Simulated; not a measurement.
Computed results, one entry a study.

Gap series from Pb(100) / 4.75 Å vacuum / Pb(100). The cell holds 20 atoms: 20 Pb. Its edges and angles: a = 3.501 Å, b = 3.501 Å, c = 63.307 Å, α = 90.0°, β = 90.0°, γ = 90.0°. It derives from Pb. Regions: left lead, 10 atoms (10 Pb); right lead, 10 atoms (10 Pb). Vacuum lies along c. The calculation used plane-wave DFT, LDA, PAW files; density and current solved under bias between two reservoirs (Landauer), atoms on ideal sites; PAW set soft_1, with cutoff 420 eV, 6×6×1 k-mesh, Fermi-Dirac occupations, smearing width 0.1 eV, left face Pb(100), right face Pb(100), gap 4.75 A, plane to plane, PAW set soft 1 in one of its runs. The I/V at 0.6 V, gap 3.25 Å is 1.027 G0 per cell. The I/V at 0.6 V, gap 4.75 Å is 0.2634 G0 per cell, the I/V at 0.6 V, gap 6.5 Å is 0.01428 G0 per cell and the decay constant β over all gaps is 1.33 Å⁻¹. The decay constant β between the two widest gaps is 1.67 Å⁻¹ and the apparent barrier ħ²β²/8m from the widest gaps is 2.64 eV. It took 3 runs, 22 min in all on 4 threads of Arm Neoverse V2, shared host (the runs of this entry). Between the two widest gaps the current (at 0.6 V) falls by a factor of 5.3 per ångström (β = 1.7 Å⁻¹), an apparent barrier of 2.6 eV. The gaps are counted from plane to plane of nuclei. The program's warnings: xc potential rough in thin density. On every other k-point the current at 3.25 Å differs by up to 5.9 % (at 0.6 V), a sign, though no proof, that the mesh serves. Spin-orbit coupling is left out, which matters for Pb.

[Hosts, paths, dates, database ids (printed as entryN), source tags and the programs' standing remarks are cut or masked in the printed files.]
